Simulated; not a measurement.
**Simulated STM of Cu(100)-(3x1)-In surface alloy**

What would an STM show on Cu(100)-(3x1)-In surface alloy at several biases?

Method: plane-wave DFT, PBE-D3(BJ), built-in PAW, in the first sound run; inputs show where later runs differ.

Report form: the programs' logs are mostly left out.

## 1. Starting point

The cell holds 12 atoms: 11 Cu and 1 In. Its edges and angles: a = 7.658 Å, b = 2.553 Å, c = 22.875 Å, α = 90.0°, β = 90.0°, γ = 90.0°. Vacuum lies along c.

## 2. Relaxation

The structure is relaxed first, because levels and dipoles at a surface follow the positions of the outer atoms.

Contents of input.yaml:

```yaml
crystal:
  lattice:
    - [7.6579664403, 0.0, 0.0]
    - [0.0, 2.5526554801, 0.0]
    - [0.0, 0.0, 22.875]
  atoms:
    - { symbol: Cu, position: [0.16666667, 0.5, 0.3715846995] }
    - { symbol: Cu, position: [0.5, 0.5, 0.3715846995] }
    - { symbol: Cu, position: [0.83333333, 0.5, 0.3715846995] }
    - { symbol: Cu, position: [0.0, 0.0, 0.4504918033] }
    - { symbol: Cu, position: [0.33333333, 0.0, 0.4504918033] }
    - { symbol: Cu, position: [0.66666667, 0.0, 0.4504918033] }
    - { symbol: Cu, position: [0.16666667, 0.5, 0.5293989071] }
    - { symbol: Cu, position: [0.5, 0.5, 0.5293989071] }
    - { symbol: Cu, position: [0.83333333, 0.5, 0.5293989071] }
    - { symbol: Cu, position: [0.0, 0.0, 0.6083060109] }
    - { symbol: Cu, position: [0.33333333, 0.0, 0.6083060109] }
    - { symbol: In, position: [0.66666667, 0.0, 0.6284153005] }
kpoints:
  mp_grid: { grid: [4, 11, 1] }
hamiltonian:
  xc: pbe
  dispersion: d3bj
scf:
  occupations: { method: fermi_dirac, width: 0.1 }
  convergence: { dr2_threshold: 1.0e-08 }
efield:
  axis: 3
  dipole_correction: true
  ramp_position: 0.97
  ramp_width: 0.06
relax:
  f_tol: 0.015
  max_steps: 90
  constraints: [{ sites: [0, 1, 2, 3, 4, 5] }]
output:
  write_potential: true
  write_density: true
  volumetric_format: npy
```

Command:

```bash
dft run input.yaml --threads 4 --pin off --max-ram 6144MiB --backend cpu --events-out ev --progress --plain --runs-dir out
```

Elapsed: 3.1 min, on 4 threads of Arm Neoverse V1, shared host; peak memory 1.8 GiB.

Relaxation path:

| step | energy less that of the first step (eV) | largest force component (eV/Å) |
| --- | --- | --- |
| 1 | 0.0000 | 0.5668 |
| 2 | -0.0470 | 0.2782 |
| 3 | -0.0675 | 0.0481 |
| 4 | -0.0680 | 0.0045 |

Forces are held to the 4 operations that the run works with; a distortion that breaks them can't arise in this run.

The atoms that moved most (Å):

| atom | dx | dy | dz | length |
| --- | --- | --- | --- | --- |
| Cu10 | 0.054 | 0.000 | -0.107 | 0.120 |
| Cu11 | -0.054 | 0.000 | -0.107 | 0.120 |
| In12 | 0.000 | 0.000 | 0.062 | 0.062 |
| Cu7 | 0.000 | 0.000 | -0.057 | 0.057 |
| Cu8 | 0.022 | 0.000 | -0.017 | 0.028 |
| Cu9 | -0.022 | 0.000 | -0.017 | 0.028 |

This step gave:

```
energy at zero smearing        : -78476.1610 eV
work function, upper face      : 4.294 eV
work function, lower face      : 4.511 eV
dipole along the normal        : 0.02354 e·Å
step between the vacuum levels : -0.2179 eV
```

The relaxation took 4 steps and lowered the energy by 0.068 eV; the largest force on the free atoms ends at 0.0045 eV/Å.

The work function of the upper face is 4.29 eV.

## 3. Band densities for the images

This step: plane-wave DFT, PBE-D3(BJ), built-in PAW; Tersoff-Hamann images.

In the Tersoff-Hamann model the current follows the density of the states between the Fermi level and the bias, at the tip's place. That density is a faint tail, so the mesh is dense, empty bands are added and converged tightly, and narrow windows give the spectrum.

Contents of input.yaml:

```yaml
crystal:
  lattice:
    - [7.6579664403, 0.0, 0.0]
    - [0.0, 2.5526554801, 0.0]
    - [0.0, 0.0, 22.875]
  atoms:
    - { symbol: Cu, position: [0.1666666667, 0.5, 0.3715846995] }
    - { symbol: Cu, position: [0.5000000017, 0.5, 0.3715846995] }
    - { symbol: Cu, position: [0.8333333317, 0.5, 0.3715846995] }
    - { symbol: Cu, position: [1.7e-09, 0.0, 0.4504918033] }
    - { symbol: Cu, position: [0.3333333317, 0.0, 0.4504918033] }
    - { symbol: Cu, position: [0.6666666667, 0.0, 0.4504918033] }
    - { symbol: Cu, position: [0.1666666667, 0.5, 0.5269288976] }
    - { symbol: Cu, position: [0.5029337843, 0.5, 0.5286762982] }
    - { symbol: Cu, position: [0.830399549, 0.5, 0.5286762982] }
    - { symbol: Cu, position: [0.0070550462, 0.0, 0.6036433119] }
    - { symbol: Cu, position: [0.3262782872, 0.0, 0.6036433119] }
    - { symbol: In, position: [0.6666666667, 0.0, 0.6311439904] }
kpoints:
  mp_grid: { grid: [8, 24, 1] }
hamiltonian:
  xc: pbe
  dispersion: d3bj
scf:
  occupations: { method: fermi_dirac, width: 0.05 }
  convergence: { dr2_threshold: 1.0e-09 }
  n_extra_bands: 25
efield:
  axis: 3
  dipole_correction: true
  ramp_position: 0.97
  ramp_width: 0.06
output:
  band_densities:
    - { e_range: [-0.1, 0] }
    - { e_range: [-0.5, 0] }
    - { e_range: [-1.0, 0] }
    - { e_range: [0, 0.1] }
    - { e_range: [0, 0.5] }
    - { e_range: [0, 1.0] }
    - { e_range: [-2.0, -1.8] }
    - { e_range: [-1.8, -1.6] }
    - { e_range: [-1.6, -1.4] }
    - { e_range: [-1.4, -1.2] }
    - { e_range: [-1.2, -1.0] }
    - { e_range: [-1.0, -0.8] }
    - { e_range: [-0.8, -0.6] }
    - { e_range: [-0.6, -0.4] }
    - { e_range: [-0.4, -0.2] }
    - { e_range: [-0.2, 0.0] }
    - { e_range: [0.0, 0.2] }
    - { e_range: [0.2, 0.4] }
    - { e_range: [0.4, 0.6] }
    - { e_range: [0.6, 0.8] }
    - { e_range: [0.8, 1.0] }
    - { e_range: [1.0, 1.2] }
    - { e_range: [1.2, 1.4] }
    - { e_range: [1.4, 1.6] }
    - { e_range: [1.6, 1.8] }
    - { e_range: [1.8, 2.0] }
  band_residual_tolerance: 0.0001
  dos: { projected: true, e_range: [-5, 4] }
  write_potential: true
  write_density: true
  volumetric_format: npy
```

Wall time 4.4 min (4 threads); peak memory 4.2 GiB.

Numbers from this step:

* energy at zero smearing: -78476.1862 eV
* work function, upper face: 4.306 eV
* work function, lower face: 4.521 eV
* dipole along the normal: 0.02329 e·Å
* decay constant at -0.1 V: 1.153 Å⁻¹
* decay constant at -0.5 V: 1.147 Å⁻¹
* decay constant at -1 V: 1.161 Å⁻¹
* decay constant at +0.1 V: 1.160 Å⁻¹
* decay constant at +0.5 V: 1.092 Å⁻¹
* decay constant at +1 V: 1.092 Å⁻¹
* step between the vacuum levels: -0.2156 eV

Tip height over the top atom over a1 and a2. Constant current at the density 4.038e-04 e/Å^3, sample bias +0.5 V.

Ten even steps from '_' (2.11 Å) to '@' (2.90 Å):
```
____________________..::--++**%%@@@@@@@@@@%%**++--::..
____________________..::--++**%%@@@@@@@@@@%%**++--::..
______________________..--++**%%@@@@@@@@@@%%**++--..__
______________________..--==**##%%@@@@@@%%##**==--..__
______________________..--==**##%%@@@@@@%%##**==--..__
______________________..::==**##%%@@@@@@%%##**==::..__
______________________..::==**##%%@@@@@@%%##**==::..__
______________________..::==**##%%@@@@@@%%##**==::..__
______________________..::==**##%%@@@@@@%%##**==::..__
______________________..::==**##%%@@@@@@%%##**==::..__
______________________..::==**##%%@@@@@@%%##**==::..__
______________________..::==**##%%@@@@@@%%##**==::..__
______________________..--==**##%%@@@@@@%%##**==--..__
______________________..--==**##%%@@@@@@%%##**==--..__
______________________..--++**%%@@@@@@@@@@%%**++--..__
____________________..::--++**%%@@@@@@@@@@%%**++--::..
____________________..::--++**%%@@@@@@@@@@%%**++--::..
____________________..::--++**%%@@@@@@@@@@%%**++--::..
```
Columns: a1 from 0 to 0.963; rows upwards: a2 from 0 to 0.944.

Tip height over the top atom over a1 and a2. Constant current at the density 7.799e-04 e/Å^3, sample bias +1 V.

Values in Å, 12 rows by 16 columns, each cell a mean:
```
2.16 2.15 2.15 2.15 2.15 2.17 2.24 2.42 2.63 2.80 2.88 2.88 2.79 2.61 2.40 2.23
2.16 2.15 2.15 2.15 2.15 2.16 2.23 2.41 2.62 2.79 2.87 2.87 2.78 2.60 2.39 2.22
2.14 2.14 2.14 2.14 2.14 2.15 2.21 2.39 2.60 2.77 2.86 2.85 2.76 2.58 2.37 2.21
2.13 2.13 2.13 2.13 2.13 2.14 2.19 2.37 2.58 2.75 2.84 2.84 2.75 2.56 2.35 2.19
2.12 2.12 2.13 2.13 2.12 2.12 2.18 2.35 2.56 2.74 2.82 2.82 2.73 2.54 2.33 2.17
2.12 2.12 2.12 2.12 2.12 2.12 2.17 2.34 2.55 2.73 2.82 2.81 2.72 2.53 2.32 2.17
2.12 2.12 2.13 2.13 2.12 2.12 2.18 2.34 2.55 2.73 2.82 2.82 2.73 2.54 2.33 2.17
2.13 2.13 2.13 2.13 2.13 2.13 2.19 2.36 2.57 2.75 2.83 2.83 2.74 2.55 2.34 2.18
2.14 2.14 2.14 2.14 2.14 2.14 2.21 2.38 2.59 2.77 2.85 2.85 2.76 2.57 2.36 2.20
2.15 2.14 2.14 2.14 2.14 2.15 2.22 2.40 2.61 2.78 2.87 2.86 2.78 2.59 2.38 2.22
2.16 2.15 2.15 2.15 2.15 2.16 2.24 2.42 2.63 2.80 2.88 2.88 2.79 2.61 2.40 2.23
2.16 2.15 2.15 2.15 2.15 2.17 2.24 2.42 2.63 2.80 2.89 2.88 2.80 2.61 2.41 2.24
```
Columns: a1 from 0 to 0.963; rows upwards: a2 from 0 to 0.944.

Tip height over the top atom over a1 and a2. Constant current at the density 1.495e-06 e/Å^3, sample bias -0.1 V.

Ten even steps from '0' (3.55 Å) to '9' (4.28 Å):
```
210000001234678899999887643
210000001234678899999887643
210000001234678899999887643
210000001234678899999887643
210000001234578899999887543
210000001234578899999887543
210000001234578899999887543
210000001234578899999887543
210000001234578899999887543
210000001234578899999887543
210000001234578899999887543
210000001234578899999887543
210000001234578899999887543
210000001234678899999887643
210000001234678899999887643
210000001234678899999887643
210000001234678899999887643
210000001234678899999887643
```
Columns: a1 from 0 to 0.963; rows upwards: a2 from 0 to 0.944.

Tip height over the top atom over a1 and a2. Constant current at the density 6.838e-04 e/Å^3, sample bias -1 V.

Ten even steps from '0' (1.96 Å) to '9' (2.88 Å):
```
110000001123467899999876432
110000001123467899999876432
110000001123467899999876432
110000001123467899999876432
100000000123467899999876432
100000000123467899999876432
100000000123467899999876432
100000000123457899999875432
100000000123457899999875432
100000000123457899999875432
100000000123467899999876432
100000000123467899999876432
100000000123467899999876432
110000001123467899999876432
110000001123467899999876432
110000001123467899999876432
110000001123467899999876432
110000001123467899999876432
```
Columns: a1 from 0 to 0.963; rows upwards: a2 from 0 to 0.944.

Density over a1 and a2. Constant height 4 Å over the top atom, sample bias +0.1 V.

Ten even steps from '_' (0.20 × 1e-6 e/Å³) to '@' (2.95 × 1e-6 e/Å³):
```
..________________..::--==++**##@@@@@@@@@@##**++==--::
..________________..::--==++**##@@@@@@@@@@##**++==--::
..________________..::--==++**##@@@@@@@@@@##**++==--::
..________________..::--==++**##%%@@@@@@%%##**++==--::
..________________..::::==++**##%%@@@@@@%%##**++==::::
..________________..::::==++**##%%@@@@@@%%##**++==::::
..________________..::::==++**##%%@@@@@@%%##**++==::::
..________________..::::==++**##%%@@@@@@%%##**++==::::
..________________..::::==++**##%%@@@@@@%%##**++==::::
..________________..::::==++**##%%@@@@@@%%##**++==::::
..________________..::::==++**##%%@@@@@@%%##**++==::::
..________________..::::==++**##%%@@@@@@%%##**++==::::
..________________..::::==++**##%%@@@@@@%%##**++==::::
..________________..::--==++**##%%@@@@@@%%##**++==--::
..________________..::--==++**##@@@@@@@@@@##**++==--::
..________________..::--==++**##@@@@@@@@@@##**++==--::
..________________..::--==++**##@@@@@@@@@@##**++==--::
..________________..::--==++**##@@@@@@@@@@##**++==--::
```
Columns: a1 from 0 to 0.963; rows upwards: a2 from 0 to 0.944.

Table of local density of states 4 A over the top atom by energy, zero at the Fermi level; values in e/(Å³ eV):

| energy (eV) | mean over the cell | over In (atom 12) | over Cu (atom 10) |
| --- | --- | --- | --- |
| -1.90 | 7.2e-6 | 1.2e-5 | 5.4e-6 |
| -1.70 | 6.7e-6 | 1.2e-5 | 4.5e-6 |
| -1.50 | 1.2e-5 | 2.5e-5 | 5.8e-6 |
| -1.30 | 1.3e-5 | 3.0e-5 | 5.4e-6 |
| -1.10 | 4.6e-6 | 9.2e-6 | 2.6e-6 |
| -0.90 | 2.2e-5 | 4.2e-5 | 1.2e-5 |
| -0.70 | 2.5e-5 | 5.2e-5 | 1.3e-5 |
| -0.50 | 2.5e-5 | 4.9e-5 | 1.4e-5 |
| -0.30 | 2.0e-5 | 4.1e-5 | 1.1e-5 |
| -0.10 | 2.2e-5 | 3.9e-5 | 1.5e-5 |
| -0.05 | 1.5e-5 | 2.9e-5 | 8.3e-6 |
| 0.05 | 1.3e-5 | 3.0e-5 | 5.7e-6 |
| 0.10 | 1.6e-5 | 2.9e-5 | 9.9e-6 |
| 0.30 | 2.9e-5 | 4.1e-5 | 2.4e-5 |
| 0.50 | 4.9e-5 | 1.0e-4 | 2.5e-5 |
| 0.70 | 4.4e-5 | 8.4e-5 | 2.6e-5 |
| 0.90 | 2.2e-5 | 4.6e-5 | 1.3e-5 |
| 1.10 | 5.2e-5 | 9.4e-5 | 3.4e-5 |
| 1.30 | 8.7e-5 | 1.3e-4 | 6.9e-5 |
| 1.50 | 8.5e-5 | 1.3e-4 | 6.5e-5 |
| 1.70 | 1.0e-4 | 1.5e-4 | 8.5e-5 |
| 1.90 | 5.5e-5 | 7.5e-5 | 4.8e-5 |

States from -0.5 to 0 eV. The planar mean of the window's density by height over the top atom:

| height over the top atom (Å) | planar mean of the window's density (e/Å³) |
| --- | --- |
| 1.50 | 0.00252 |
| 1.75 | 0.00158 |
| 2.00 | 9.6e-4 |
| 2.25 | 5.7e-4 |
| 2.50 | 3.3e-4 |
| 2.75 | 1.9e-4 |
| 3.00 | 1.1e-4 |
| 3.25 | 6.4e-5 |
| 3.50 | 3.6e-5 |
| 3.75 | 2.1e-5 |
| 4.00 | 1.2e-5 |
| 4.25 | 6.5e-6 |
| 4.50 | 3.6e-6 |
| 4.75 | 2.0e-6 |
| 5.00 | 1.1e-6 |
| 5.25 | 6.3e-7 |
| 5.50 | 3.5e-7 |
| 5.75 | 2.0e-7 |
| 6.00 | 1.1e-7 |
| 6.25 | 6.0e-8 |
| 6.50 | 3.3e-8 |
| 6.75 | 1.8e-8 |

Projected DOS per atom over height of the atomic layer and energy from the Fermi level. Layers: Cu3 Cu3 Cu3 Cu2 In from below.

Ten even steps from '_' (0.08 states/eV) to '@' (5.23 states/eV), each cell a mean:
```
__________
__________
__________
__________
__________
________..
__________
__________
__________
__________
__________
__________
..________
@@**====__
@@****@@__
@@++++@@__
******##__
--++**++__
::======__
..++==::__
..----..__
__..::____
```
Columns: height of the atomic layer (Å) from 8.5 to 14.4 (not evenly spaced); rows upwards: energy from the Fermi level (eV) from -4.97 to 3.92.

Band density in the ca plane at fractional y = 0.000, with atoms of Cu and In within 0.2 Å of it.

Ten steps, logarithmic in the rise over the least value, from '0' (0.00 × 1e-2 Å⁻³) to '9' (3.99 × 1e-2 Å⁻³), each cell a mean:
```
00012233324785332222586321100000000000000000
00012233323443322222344322100000000000000000
00012233222222222222233322110000000000000000
00112333322222222222333333211000000000000000
00112333322332222233333333321000000000000000
00112333333674322333332323321000000000000000
00112333335996333333323333321000000000000000
00112333334885333333333333321000000000000000
00112333323443222233332333321000000000000000
00112333322222222223333333211000000000000000
00012333322222222222333332210000000000000000
00012233322333222222333322110000000000000000
00012233323664322222465321100000000000000000
00012233325896332222698422100000000000000000
00112333324785222222687332100000000000000000
00122333323443222223455332100000000000000000
00123333322222222223344322100000000000000000
00123343322111222223333322100000000000000000
00122333322332222223344322100000000000000000
00112333323664222223576332100000000000000000
00012233325995322222698432100000000000000000
```
Columns run along c (16.0 Å, from fractional 0.27 to 0.97 of the cell), rows up along a (7.7 Å). Atoms in or near the plane, at fractional coordinates: Cu at (0.45, 0.00), Cu at (0.45, 0.33), Cu at (0.45, 0.67), Cu at (0.60, 0.01), Cu at (0.60, 0.33), In at (0.63, 0.67).

Band density in the ca plane at fractional y = 0.000, with atoms of Cu and In within 0.2 Å of it.

Values in Å⁻³, 11 rows by 16 columns, each cell a mean:
```
0.00 0.00 0.01 0.01 0.06 0.01 0.01 0.04 0.02 0.00 0.00 0.00 0.00 0.00 0.00 0.00
0.00 0.01 0.01 0.01 0.01 0.01 0.01 0.01 0.01 0.01 0.00 0.00 0.00 0.00 0.00 0.00
0.00 0.01 0.01 0.01 0.02 0.01 0.01 0.01 0.01 0.01 0.00 0.00 0.00 0.00 0.00 0.00
0.00 0.01 0.01 0.02 0.16 0.01 0.01 0.01 0.01 0.01 0.00 0.00 0.00 0.00 0.00 0.00
0.00 0.01 0.01 0.01 0.02 0.01 0.01 0.01 0.01 0.01 0.00 0.00 0.00 0.00 0.00 0.00
0.00 0.01 0.01 0.01 0.01 0.01 0.01 0.01 0.01 0.01 0.00 0.00 0.00 0.00 0.00 0.00
0.00 0.00 0.01 0.01 0.05 0.01 0.01 0.03 0.02 0.00 0.00 0.00 0.00 0.00 0.00 0.00
0.00 0.00 0.01 0.01 0.11 0.01 0.01 0.10 0.05 0.00 0.00 0.00 0.00 0.00 0.00 0.00
0.00 0.00 0.01 0.01 0.01 0.01 0.01 0.01 0.01 0.00 0.00 0.00 0.00 0.00 0.00 0.00
0.00 0.00 0.01 0.01 0.01 0.01 0.01 0.01 0.01 0.00 0.00 0.00 0.00 0.00 0.00 0.00
0.00 0.00 0.01 0.01 0.11 0.01 0.01 0.09 0.05 0.00 0.00 0.00 0.00 0.00 0.00 0.00
```
Columns run along c (16.0 Å, from fractional 0.27 to 0.97 of the cell), rows up along a (7.7 Å). Atoms in or near the plane, at fractional coordinates: Cu at (0.45, 0.00), Cu at (0.45, 0.33), Cu at (0.45, 0.67), Cu at (0.60, 0.01), Cu at (0.60, 0.33), In at (0.63, 0.67).

(Continued in part 2 of 2.)

[Logs are printed without paths, hosts, clocks, repeated set-up lines and the standing remarks that a program may print on its own settings, such as how far it seeks lower states.]

[Hosts, paths, dates, database ids (printed as entryN), source tags and the programs' standing remarks are cut or masked in the printed files.]
